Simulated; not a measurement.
# Calculated records

```json
{"subject": "(ZnO)3(SiC)1 [0001] superlattice, started as wurtzite: from the cell to its phonons", "lattice_ang": [[3.2503, 0.0, -0.0], [-1.6252, 2.8149, 0.0], [-0.0, -0.0, 10.3753]], "atoms": [["C", 0.6667, 0.3333, 0.9327], ["O", 0.3333, 0.6667, 0.1959], ["O", 0.6667, 0.3333, 0.4415], ["O", 0.3333, 0.6667, 0.6937], ["Si", 0.6667, 0.3333, 0.7649], ["Zn", 0.3333, 0.6667, 0.9955], ["Zn", 0.6667, 0.3333, 0.2404], ["Zn", 0.3333, 0.6667, 0.4855]], "method": "DFT PBEsol, scalar-relativistic, plane waves, PAW", "program": "unnamed code", "settings_of_one_run": "cutoff 420 eV, 12×12×4 k-mesh, Methfessel-Paxton occupations, smearing width 0.2 eV", "cost": "4 runs, 8.1 min in all on 4 threads of Arm Neoverse V1, shared host (the runs of this entry)", "notes": "The structure was built from a prototype and need not be the compound’s stable phase. With no gap, or one that is small against the smearing, the frequencies hang on the k mesh and the smearing, most of all near Kohn anomalies. The starting cell was built on a prototype and not taken from a measurement, so the phase need not exist. These are harmonic frequencies at zero temperature: anharmonic shifts, linewidths and thermal expansion are left out.", "results": {"space_group_after_relaxation_within_0p01_a": "P3m1", "volume_per_atom": "11.9 Å³", "electronic_character": "no gap on this mesh", "highest_optical_mode_at_the_zone_centre_no_lo_to_term": "865 cm⁻¹", "lowest_optical_zone_centre_mode": "-275 cm⁻¹", "imaginary_modes_at_gamma_the_only_wavevector_solved": "yes"}}
```

[Logs are printed without paths, hosts, clocks, repeated set-up lines and the standing remarks that a program may print on its own settings, such as how far it seeks lower states.]

[Hosts, paths, dates, database ids (printed as entryN), source tags and the programs' standing remarks are cut or masked in the printed files.]
